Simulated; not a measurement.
# The 1T-PbCl2 bilayer (AA) between two gates, part 2 of 2

Aim: charge, voltage and capacitance of the 1T-PbCl2 bilayer (AA) in a field-effect set-up.

Plane-wave DFT, LDA, built-in PAW (the session's first sound run).

So far. Step 7 (Gated layer, added electrons -3×10¹³ per cm², start …): Against the uncharged case this takes -2.79 V.

## (8) Gated layer, added electrons 10×10¹³ per cm²

input.yaml

```yaml
crystal:
  lattice:
    - [4.2360550315, 0.0, 0.0]
    - [-2.1180275157, 3.6685312691, 0.0]
    - [0.0, 0.0, 47.388382423]
  atoms:
    - { symbol: Cl, position: [0.6666666667, 0.3333333333, 0.4104381497] }
    - { symbol: Pb, position: [0.0, 0.0, 0.4417442655] }
    - { symbol: Cl, position: [0.3333333333, 0.6666666667, 0.4731172141] }
    - { symbol: Cl, position: [0.6666666667, 0.3333333333, 0.5268827859] }
    - { symbol: Pb, position: [0.0, 0.0, 0.5582557345] }
    - { symbol: Cl, position: [0.3333333333, 0.6666666667, 0.5895618503] }
  periodic: [true, true, false]
  symmetry: { detect: true }
total_charge: -0.155402
kpoints:
  mp_grid: { grid: [48, 48, 1] }
  band_path:
    path: [[0, 0, 0], [0.5, 0, 0], [0.33333333, 0.33333333, 0], [0, 0, 0]]
    npoints: 16
hamiltonian:
  xc: lda
scf:
  occupations: { method: fermi_dirac, width: 0.02585 }
  convergence: { dr2_threshold: 1.0e-10 }
output:
  forces: true
  eigenvalues: true
  dos: { projected: true, e_range: [-3, 3], de: 0.01 }
  write_potential: true
  write_density: true
  volumetric_format: npy
  elf: true
external_charges:
  - { charge: 0, barrier: 10, axis: 3, height: 32.438, sigma: 0.25 }
  - { charge: 0.077701, axis: 3, height: 33.938, sigma: 0.5 }
  - { charge: 0, barrier: 10, axis: 3, height: 14.95, sigma: 0.25 }
  - { charge: 0.077701, axis: 3, height: 13.45, sigma: 0.5 }
```

The run is started by

```
$ dft run input.yaml --threads 4 --pin off --max-ram 12288MiB --backend cpu --events-out ev --progress --plain --runs-dir out
```

Run time: 4.8 min. Hardware: 4 threads of Arm Neoverse V1, shared host; peak memory 3.7 GiB; 19 min of CPU time.

Running mean over a fixed 2.5 Å (it still follows the layers) of the planar mean; beyond a gate it holds the 10 eV model barrier. The electron's electrostatic potential energy less the Fermi level by z:

```
z (Å)  electron's electrostatic potential energy less the Fermi level (eV)
    4                                                                 9.49
    5                                                                 9.49
    6                                                                 9.49
    7                                                                 9.49
    8                                                                 9.49
    9                                                                 9.49
   10                                                                 9.49
   11                                                                 9.49
   12                                                                 9.50
   13                                                                 9.65
   14                                                                 8.84
   15                                                                 5.70
   16                                                                 2.73
   17                                                                 2.61
   18                                                                 1.91
   19                                                                -1.21
   20                                                                -5.41
   21                                                                -6.31
   22                                                                -4.74
   23                                                               -0.617
   24                                                             -0.00716
   25                                                                -2.98
   26                                                                -6.27
   27                                                                -6.27
   28                                                                -2.80
   29                                                                0.744
   30                                                                 2.75
   31                                                                 2.28
   32                                                                 4.51
   33                                                                 7.63
   34                                                                 9.74
   35                                                                 9.53
   36                                                                 9.49
   37                                                                 9.49
   38                                                                 9.49
   39                                                                 9.49
   40                                                                 9.49
   41                                                                 9.49
   42                                                                 9.49
   43                                                                 9.49
```

Against the uncharged case this takes +6.38 V.

## (9) Gated layer, added electrons -10×10¹³ per cm²

input.yaml: that of step 8 with these lines changed.

```diff
@@ -14,3 +14,3 @@
   symmetry: { detect: true }
-total_charge: -0.155402
+total_charge: 0.155402
 kpoints:
@@ -35,4 +35,4 @@
   - { charge: 0, barrier: 10, axis: 3, height: 32.438, sigma: 0.25 }
-  - { charge: 0.077701, axis: 3, height: 33.938, sigma: 0.5 }
+  - { charge: -0.077701, axis: 3, height: 33.938, sigma: 0.5 }
   - { charge: 0, barrier: 10, axis: 3, height: 14.95, sigma: 0.25 }
-  - { charge: 0.077701, axis: 3, height: 13.45, sigma: 0.5 }
+  - { charge: -0.077701, axis: 3, height: 13.45, sigma: 0.5 }
```

It took 4.8 min on 4 threads; peak memory 3.6 GiB; 19 min of CPU time.

The density of states has structure finer than the step of the table below, so its rows give means over 0.1 eV, whole bins alone (the curve runs from -3 to 1.99 eV). Peaks (eV: height): -1.50: 23.9, -1.44: 24.8, -1.29: 16.5, -1.09: 23.3, -1.06: 14.9, -0.20: 26.1, -0.14: 18.3.

The density of states by energy, zero at the Fermi level; means over each step:

```
energy (eV)  density of states (states/eV a cell)
       -2.9                                  7.86
       -2.8                                  7.13
       -2.7                                  8.39
       -2.6                                  6.88
       -2.5                                  6.41
       -2.4                                  6.58
       -2.3                                  9.13
       -2.2                                  9.10
       -2.1                                  6.72
       -2.0                                  6.48
       -1.9                                  7.27
       -1.8                                  4.60
       -1.7                                  6.66
       -1.6                                  7.10
       -1.5                                  15.7
       -1.4                                  16.5
       -1.3                                  11.9
       -1.2                                  11.7
       -1.1                                  13.8
       -1.0                                  1.38
       -0.9                                     0
       -0.8                                0.0930
       -0.7                                 0.350
       -0.6                                 0.436
       -0.5                                 0.606
       -0.4                                  7.25
       -0.3                                  8.96
       -0.2                                  14.2
       -0.1                                  5.06
        0.0                                  1.76
        0.1                                 0.597
        0.2                                     0
```

Against the uncharged case this takes -6.29 V.

## (10) The series together

This step: plane-wave DFT, LDA, built-in PAW; charging by gates.

The potential behind each gate is read from every run and counted from the uncharged case.

Voltage on the gate against the layer's Fermi level, from the uncharged case, mean of the two gates. Table of gate voltage by added electrons:

```
added electrons (10¹³ per cm²)  gate voltage (V)
                        -10.00             -6.29
                         -3.00             -2.79
                         -1.00             -1.78
                          0.00                 0
                          1.00              1.80
                          3.00              2.87
                         10.00              6.38
```

Charge step over voltage step between neighbouring densities. The total capacitance by added electrons:

```
added electrons (10¹³ per cm²)  total capacitance (µF/cm²)
                         -6.50                        3.21
                         -2.00                        3.16
                         -0.50                       0.901
                          0.50                       0.888
                          2.00                        3.00
                          6.50                        3.19
```

By hand: 10¹³ electrons per cm² are 0.001 e/Å², which by Gauss's law end a field of 0.181 V/Å. At 10×10¹³ holes per cm², shared by two gates, the field towards a gate is 0.905 V/Å, which over the 6 Å from the outer atoms would drop 5.43 V; the run needs 6.29 V.

## (11) Varying the input

This step: plane-wave DFT, LDA, built-in PAW, but for the change named below.

A run with a changed input: it repeats the earlier run at 1 × 10¹³ added electrons per cm² with magnetization to spin_polarized: true, scf.mixing.preconditioner to none, scf.occupations.method from fermi_dirac to methfessel_paxton and scf.occupations.width from 0.02585 to 0.025.

input.yaml

```yaml
crystal:
  lattice:
    - [4.2360550315, 0.0, 0.0]
    - [-2.1180275157, 3.6685312691, 0.0]
    - [0.0, 0.0, 47.388382423]
  atoms:
    - { symbol: Cl, position: [0.6666666667, 0.3333333333, 0.4104381497], spin: 2.0 }
    - { symbol: Pb, position: [0.0, 0.0, 0.4417442655], spin: 3.0 }
    - { symbol: Cl, position: [0.3333333333, 0.6666666667, 0.4731172141], spin: 1.0 }
    - { symbol: Cl, position: [0.6666666667, 0.3333333333, 0.5268827859], spin: 3.0 }
    - { symbol: Pb, position: [0.0, 0.0, 0.5582557345], spin: 3.0 }
    - { symbol: Cl, position: [0.3333333333, 0.6666666667, 0.5895618503], spin: 3.0 }
  periodic: [true, true, false]
  symmetry: { detect: true }
total_charge: -0.01554
kpoints:
  mp_grid: { grid: [48, 48, 1] }
hamiltonian:
  xc: lda
scf:
  occupations: { method: methfessel_paxton, width: 0.025 }
  convergence: { dr2_threshold: 1.0e-10 }
  mixing: { preconditioner: none }
output:
  forces: true
  eigenvalues: true
  write_potential: true
  write_density: true
  volumetric_format: npy
external_charges:
  - { charge: 0, barrier: 10, axis: 3, height: 32.438, sigma: 0.25 }
  - { charge: 0.00777, axis: 3, height: 33.938, sigma: 0.5 }
  - { charge: 0, barrier: 10, axis: 3, height: 14.95, sigma: 0.25 }
  - { charge: 0.00777, axis: 3, height: 13.45, sigma: 0.5 }
magnetization:
  spin_polarized: true
```

Elapsed: 15 min, on 4 threads; peak memory 7.3 GiB.

This step gave:

- potential beyond the upper barrier and gate, less the barrier, from the Fermi level: 4.069 eV

```
                                                                                quantity  this run  earlier run  difference
potential beyond the upper barrier and gate, less the barrier, from the Fermi level (eV)     4.069        4.073     -0.0038
```

Nothing in the table moves by 0.01 in its unit. The run took 21 SCF cycles against 13.

## (12) Varying the input

Another changed input: it repeats the earlier run at 1 × 10¹³ added electrons per cm² with scf.lower_state_search to standard and hamiltonian.dispersion to d4.

input.yaml, the sections that differ from step 11:

```yaml
crystal:
  lattice:
    - [4.2360550315, 0.0, 0.0]
    - [-2.1180275157, 3.6685312691, 0.0]
    - [0.0, 0.0, 47.388382423]
  atoms:
    - { symbol: Cl, position: [0.6666666667, 0.3333333333, 0.4104381497] }
    - { symbol: Pb, position: [0.0, 0.0, 0.4417442655] }
    - { symbol: Cl, position: [0.3333333333, 0.6666666667, 0.4731172141] }
    - { symbol: Cl, position: [0.6666666667, 0.3333333333, 0.5268827859] }
    - { symbol: Pb, position: [0.0, 0.0, 0.5582557345] }
    - { symbol: Cl, position: [0.3333333333, 0.6666666667, 0.5895618503] }
  periodic: [true, true, false]
  symmetry: { detect: true }
hamiltonian:
  xc: lda
  dispersion: d4
scf:
  occupations: { method: fermi_dirac, width: 0.02585 }
  convergence: { dr2_threshold: 1.0e-10 }
  lower_state_search: standard
# total_charge, kpoints, output, external_charges: as in step 11
# magnetization: removed
```

Run time: 4.7 min. Hardware: 4 threads; peak memory 3.7 GiB; 19 min of CPU time.

This step gave:

```yaml
energy_at_zero_smearing: -27388.4601 eV
potential_beyond_the_upper_barrier_and_gate_less_the_barrier_from_the_fermi_level: 4.073 eV
```

Force by atom:

```
atom  x (eV/Å)  y (eV/Å)  z (eV/Å)    size
 Cl1    0.0000    0.0000    0.0478  0.0478
 Pb2    0.0000    0.0000    0.0914  0.0914
 Cl3    0.0000    0.0000    0.0180  0.0180
 Cl4    0.0000    0.0000   -0.0180  0.0180
 Pb5    0.0000    0.0000   -0.0914  0.0914
 Cl6    0.0000    0.0000   -0.0478  0.0478
```

```
                                                                                quantity  this run  earlier run  difference
potential beyond the upper barrier and gate, less the barrier, from the Fermi level (eV)     4.073        4.073           0
```

Nothing in the table moves by 0.01 in its unit.

## (13) Outcome

| Quantity | Value |
| --- | --- |
| gap with uncharged gates | 2.58 eV |
| gate voltage at 10×10¹³ holes per cm² | -6.29 V |
| gate voltage at 10×10¹³ electrons per cm² | +6.38 V |
| total capacitance near 6.5×10¹³ holes per cm² | 3.21 µF/cm² |

In words: Putting 10×10¹³ holes per cm² on the layer takes -6.29 V on the gates; how far the Fermi level moves against the bands is taken for single layers without spin and with an even electron count alone. Between the first holes and the first electrons the voltage runs over 3.58 V: the drop across the plates for that charge, plus the way of the Fermi level through the region of the 2.58 eV gap. The zero of the voltage lies where the smearing puts the uncharged Fermi level. Plates 6 Å apart on both sides would give 2.95 µF/cm² in vacuum; the computed total runs from 0.89 to 3.21 µF/cm². A value over that of the plates means that the screening charge has its centre outside the outer atoms; a low density of states works the other way. Few carriers sample few k-points, so the slopes at the lowest densities depend on the mesh and on the temperature. The gates are charged sheets behind model barriers, not atoms. Spin-orbit coupling is left out, which matters for the bands of elements this heavy.

[Logs are printed without paths, hosts, clocks, repeated set-up lines and the standing remarks that a program may print on its own settings, such as how far it seeks lower states.]

[Hosts, paths, dates, database ids (printed as entryN), source tags and the programs' standing remarks are cut or masked in the printed files.]

[Maps of the electrostatic potential energy from the program leave out the sawtooth potential of an applied field or a dipole correction, so their vacuum need not be flat; planar profiles and work functions include it.]

[The density of states shown here was stored with 400 of the rows of the run's finer table, so its peaks can read low, often by over a quarter, or be missed, and its means over a window can be off by a tenth or more.]
